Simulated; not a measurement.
# NaF (model cell, started as zinc blende): phonon inputs changed

Aim: a phonon run on NaF (model cell, started as zinc blende) at the usual settings, then tests of other inputs against it.

Method: DFT PBEsol, scalar-relativistic, plane waves, PAW; PAW set soft_1.

Most raw output is cut from this account.

The structure was built from a prototype and need not be the compound's stable phase.

## (1) Set-up

Symmetry: F-43m, No. 216, cubic system. The conventional cell has a = 5.090 Å, b = 5.090 Å, c = 5.090 Å, α = 90.00°, β = 90.00°, γ = 90.00°. Nearest to Na lie 4 F at 2.20 Å. Nearest to F lie 4 Na at 2.20 Å. Farther neighbours and most contacts between anions are not listed.

Coordinates:

```cif
data_structure
_symmetry_space_group_name_H-M 'P 1'
_symmetry_Int_Tables_number 1
_cell_length_a 3.5995
_cell_length_b 3.5995
_cell_length_c 3.5995
_cell_angle_alpha 60.000
_cell_angle_beta 60.000
_cell_angle_gamma 60.000
_cell_volume 32.98
loop_
_atom_site_label
_atom_site_type_symbol
_atom_site_fract_x
_atom_site_fract_y
_atom_site_fract_z
_atom_site_occupancy
Na1 Na 0.00000 0.00000 0.00000 1
F2 F 0.25000 0.25000 0.25000 1
```

## (2) Linear response at the zone centre

The cell comes from relaxations at this level that are not shown. The zone centre comes first: it holds the modes that light can see, as far as symmetry allows. The response to a homogeneous field gives the Born charges and the dielectric tensor, and its change with displacement the Raman tensors.

input.yaml

```yaml
crystal:
  lattice:
    - [0.0, 2.545237143, 2.545237143]
    - [2.545237143, 0.0, 2.545237143]
    - [2.545237143, 2.545237143, 0.0]
  atoms:
    - { symbol: Na, position: [0.0, 0.0, 0.0] }
    - { symbol: F, position: [0.25, 0.25, 0.25] }
kpoints:
  mp_grid: { grid: [8, 8, 8] }
hamiltonian:
  xc: pbesol
  pseudopotentials: { kind: paw, paw: { folder: soft_1 }, xc_functional: pbe }
scf:
  occupations: { method: fixed }
output:
  eigenvalues: true
phonons:
  method: dfpt
  dielectric: true
  rigid_motions: translations
  raman: true
```

Run with:

```console
$ dft run input.yaml --threads 4 --pin off --max-ram 10240MiB --backend cpu --events-out ev --progress --plain --runs-dir out
```

Elapsed: 26 s, on 4 threads of Intel Xeon Platinum 8488C (Sapphire Rapids), shared host; peak memory 0.7 GiB.

This step gave:

* gap on the k-mesh: 5.532 eV
* volume per atom: 16.49 Å³
* sum-rule residual before enforcement: 5.18e-4 eV/Å²
* miss of the charge sum rule: 4.36e-5 e
* point group: -43m
* highest optical mode at the zone centre (no LO-TO term): 278.5 cm⁻¹
* lowest optical zone-centre mode: 278.5 cm⁻¹
* mean high-frequency dielectric constant: 1.713
* largest Born charge (third of the trace): 0.9729 e
* mean static dielectric constant: 3.463
* top of the zone-centre spectrum with the field: 396.1 cm⁻¹

Without the LO-TO term. Patterns of degenerate modes are one choice out of their space. The modes at Γ (shares of kinetic energy by element, %):

```csv
mode,frequency (cm⁻¹),symmetry,Na %,F %
1,0.0,acoustic,55,45
2,0.0,acoustic,55,45
3,0.0,acoustic,55,45
4,278.5,T2,45,55
5,278.5,T2,45,55
6,278.5,T2,45,55
```

Displacements in mode 6 (278.5 cm⁻¹), the largest set to 1:
```
Na1  0.00  0.57 -0.83
F2   0.00 -0.69  1.00
```

Before it was imposed, the acoustic sum rule was missed by 5.2e-4 eV/Å² and the charge sum rule by 4.4e-5 e. Small misses are needed for a sound result but don't prove that mesh and cutoff are converged. The lowest optical mode is real, 279 cm⁻¹.

## (3) Phonons on a q mesh

Stability and thermal properties need the whole zone. Linear response on a 4×4×4 q mesh gives force constants as far as a supercell of that size would, and the tensors from the zone-centre run are typed in so that the long-range dipole term is interpolated apart.

input.yaml, the sections that differ from step 2:

```yaml
phonons:
  method: dfpt
  qmesh: [4, 4, 4]
  temperatures: { t_max: 1000, t_step: 50 }
  qpath:
    path:
      - [[0.0, 0.0, 0.0], [-0.5, -0.5, 0.0], [-0.375, -0.375, 0.25]]
      - [[-0.375, 0.0, 0.375], [0.0, 0.0, 0.0], [0.0, 0.0, 0.5], [-0.5, -0.25, 0.25], [-0.5, -0.5, 0.0]]
    npoints: 10
  non_analytic_term:
    high_frequency_dielectric_tensor: [[1.7126, 0.0, 0.0], [0.0, 1.7126, 0.0], [0.0, 0.0, 1.7126]]
    born_effective_charges:
      - { species: Na, tensor: [[0.9729, 0.0, 0.0], [0.0, 0.9729, 0.0], [0.0, 0.0, 0.9729]] }
      - { species: F, tensor: [[-0.9729, 0.0, 0.0], [0.0, -0.9729, 0.0], [0.0, 0.0, -0.9729]] }
    source: "zone-centre run at this cell"
# crystal, kpoints, hamiltonian, scf, output: as in step 2
```

It took 39 s on 4 threads; peak memory 0.84 GiB; 2.4 min of CPU time.

This step gave:

* sum-rule residual before enforcement: 5.21e-4 eV/Å²
* lowest frequency on the path: 0 cm⁻¹
* highest frequency on the path or at a solved wavevector: 396.1 cm⁻¹
* mean frequency: 214.5 cm⁻¹
* Debye temperature (second moment): 433 K
* logarithmic mean frequency: 188.4 cm⁻¹
* lowest mode on the q mesh (acoustic modes at Γ apart): 44.44 cm⁻¹
* zero-point energy per atom: 39.89 meV
* heat capacity at 300 K: 22.56 J/(mol atoms K)
* vibrational entropy at 300 K: 28.71 J/(mol atoms K)

Frequencies (cm⁻¹) solved at each irreducible wavevector; negative means imaginary. Frequencies by wavevector, by row:

```csv
q in reciprocal lattice units,star,mode 1,mode 2,mode 3,mode 4,mode 5,mode 6
0 0 0,1,0,0,0,278.5,278.5,278.5
0 0 0.25,8,44.4,44.4,150.8,279.2,279.2,366.1
0 0 -0.5,4,63,63,271.3,279.8,279.8,288.1
0 0.25 0.25,6,81,81,137.4,281.2,281.2,363.9
0 0.25 -0.5,24,95.7,142.8,221.7,280.8,284.6,299.9
0 0.25 -0.25,12,67.4,151.8,188.4,278.9,288,318.2
0 -0.5 -0.5,3,120,120,262.2,276.5,281.7,281.7
0.25 -0.5 -0.25,6,154,161.8,232.5,253.2,284.6,288.3
```

Symmetry leaves 8 wavevectors to solve. The lowest mode among them, the acoustic zeros apart, lies at q = (0, 0, 0.25) and is real, 44.4 cm⁻¹.

## (4) Test: finite displacements in the unit cell alone

The change under test: finite displacements in the unit cell alone. Against the base run the input also has no typed dielectric and Born tensors and a cap on SCF iterations.

This step: DFT PBEsol, scalar-relativistic, plane waves, PAW.

input.yaml, the sections that differ from step 3:

```yaml
scf:
  occupations: { method: fixed }
  max_iter: 60
phonons:
  method: fd
# crystal, kpoints, hamiltonian, output: as in step 3
```

Run time: 0.04 s. Hardware: 4 threads; peak memory 0.052 GiB.

The program refused the input before any cycle.

The program's message: “Error: invalid value for `phonons.supercell`: required by the finite-displacement method on a deck with neither qmesh nor qpoints — the diagonal repeat sets the real-space truncation of the force cons …”

The fault put into the input: finite displacements without a supercell.

## (5) Test: listed wavevectors

The change under test: listed wavevectors. Wavevectors can be solved one by one, with no interpolation. Against the base run the input also has no typed dielectric and Born tensors.

This step: DFT PBEsol, scalar-relativistic, plane waves, PAW; PAW set soft_1.

Edit input.yaml of step 4 so:

```diff
@@ -15,3 +15,2 @@
   occupations: { method: fixed }
-  max_iter: 60
 output:
@@ -19,2 +18,3 @@
 phonons:
-  method: fd
+  method: dfpt
+  qpoints: [[0.5, 0, 0], [0.5, 0.5, 0], [0.25, 0, 0]]
```

It took 11 s on 4 threads; peak memory 0.7 GiB; 39 s of CPU time.

Frequencies (cm⁻¹) solved at each listed wavevector; negative means imaginary. Points related by symmetry give equal rows. Frequencies by wavevector, by row:

```csv
q in reciprocal lattice units,mode 1,mode 2,mode 3,mode 4,mode 5,mode 6
0.5 0 0,63,63,271.3,279.8,279.8,288.1
0.5 0.5 0,120,120,262.2,276.5,281.7,281.7
0.25 0 0,44.4,44.4,150.8,279.2,279.2,366.1
```

Without the LO-TO term. Patterns of degenerate modes are one choice out of their space. The modes at Γ (shares of kinetic energy by element, %):

```csv
mode,frequency (cm⁻¹),symmetry,Na %,F %
1,0.0,acoustic,55,45
2,0.0,acoustic,55,45
3,0.0,acoustic,55,45
4,278.5,T2,45,55
5,278.5,T2,45,55
6,278.5,T2,45,55
```

Solved one by one, the lowest modes are 63.0 cm⁻¹ at q = (0.5, 0, 0), 120.0 cm⁻¹ at q = (0.5, 0.5, 0) and 44.4 cm⁻¹ at q = (0.25, 0, 0).

## (6) Test: shifted k mesh

The change under test: shifted k mesh. A shifted mesh samples other points and can lower the symmetry. Against the base run the input also has a 2×2×2 q mesh and its own field response in place of the typed tensors.

input.yaml, the sections that differ from step 5:

```yaml
kpoints:
  mp_grid: { grid: [8, 8, 8], shift: [0.5, 0.5, 0.5] }
phonons:
  method: dfpt
  dielectric: true
  rigid_motions: translations
  qmesh: [2, 2, 2]
  temperatures: { t_max: 1000, t_step: 50 }
  qpath:
    path:
      - [[0.0, 0.0, 0.0], [-0.5, -0.5, 0.0], [-0.375, -0.375, 0.25]]
      - [[-0.375, 0.0, 0.375], [0.0, 0.0, 0.0], [0.0, 0.0, 0.5], [-0.5, -0.25, 0.25], [-0.5, -0.5, 0.0]]
    npoints: 10
# crystal, hamiltonian, scf, output: as in step 5
```

Elapsed: 22 s, on 4 threads; peak memory 0.68 GiB; 81 s of CPU time.

Numbers from this step:

- gap on the k-mesh: 5.641 eV
- sum-rule residual before enforcement: 5.20e-4 eV/Å²
- miss of the charge sum rule: 4.45e-5 e
- mean frequency: 214.2 cm⁻¹
- Debye temperature (second moment): 432 K
- lowest mode on the q mesh (acoustic modes at Γ apart): 63.01 cm⁻¹
- zero-point energy per atom: 39.83 meV
- heat capacity at 300 K: 22.57 J/(mol atoms K)
- vibrational entropy at 300 K: 28.72 J/(mol atoms K)

Frequencies (cm⁻¹) solved at each irreducible wavevector; negative means imaginary. Frequencies by wavevector, by row:

```csv
q in reciprocal lattice units,star,mode 1,mode 2,mode 3,mode 4,mode 5,mode 6
0 0 0,1,0,0,0,278.5,278.5,278.5
0 0 -0.5,3,63,63,271.3,279.8,279.8,288.1
0 -0.5 -0.5,3,120,120,262.2,276.5,281.7,281.7
-0.5 -0.5 -0.5,1,63,63,271.3,279.8,279.8,288.1
```

Without the LO-TO term. Patterns of degenerate modes are one choice out of their space. The modes at Γ (shares of kinetic energy by element, %):

```csv
mode,frequency (cm⁻¹),symmetry,Na %,F %
1,0.0,acoustic,55,45
2,0.0,acoustic,55,45
3,0.0,acoustic,55,45
4,278.5,T2,45,55
5,278.5,T2,45,55
6,278.5,T2,45,55
```

With shifted k mesh the modes at Γ move by less than 0.1 cm⁻¹.

## (7) Outcome

```json
{
 "highest optical mode at the zone centre (no LO-TO term), base": "279 cm⁻¹",
 "lowest optical zone-centre mode, base": "279 cm⁻¹",
 "highest optical mode at the zone centre (no LO-TO term), listed wavevectors": "279 cm⁻¹",
 "lowest optical zone-centre mode, listed wavevectors": "279 cm⁻¹",
 "highest optical mode at the zone centre (no LO-TO term), shifted k mesh": "279 cm⁻¹",
 "lowest optical zone-centre mode, shifted k mesh": "279 cm⁻¹"
}
```

**Reading.** With finite displacements in the unit cell alone the run was refused at the start: finite displacements without a supercell. Solved one by one, the lowest modes are 63.0 cm⁻¹ at q = (0.5, 0, 0), 120.0 cm⁻¹ at q = (0.5, 0.5, 0) and 44.4 cm⁻¹ at q = (0.25, 0, 0). With shifted k mesh the modes at Γ move by less than 0.1 cm⁻¹. The program warns that the interpolation holds no quadrupole term, so branches close to Γ can be off in this crystal. The PAW files were made for PBE and serve the other functionals too. The starting cell was built on a prototype and not taken from a measurement, so the phase need not exist. These are harmonic frequencies at zero temperature: anharmonic shifts, linewidths and thermal expansion are left out.

[Logs are printed without paths, hosts, clocks, repeated set-up lines and the standing remarks that a program may print on its own settings, such as how far it seeks lower states.]

[Hosts, paths, dates, database ids (printed as entryN), source tags and the programs' standing remarks are cut or masked in the printed files.]
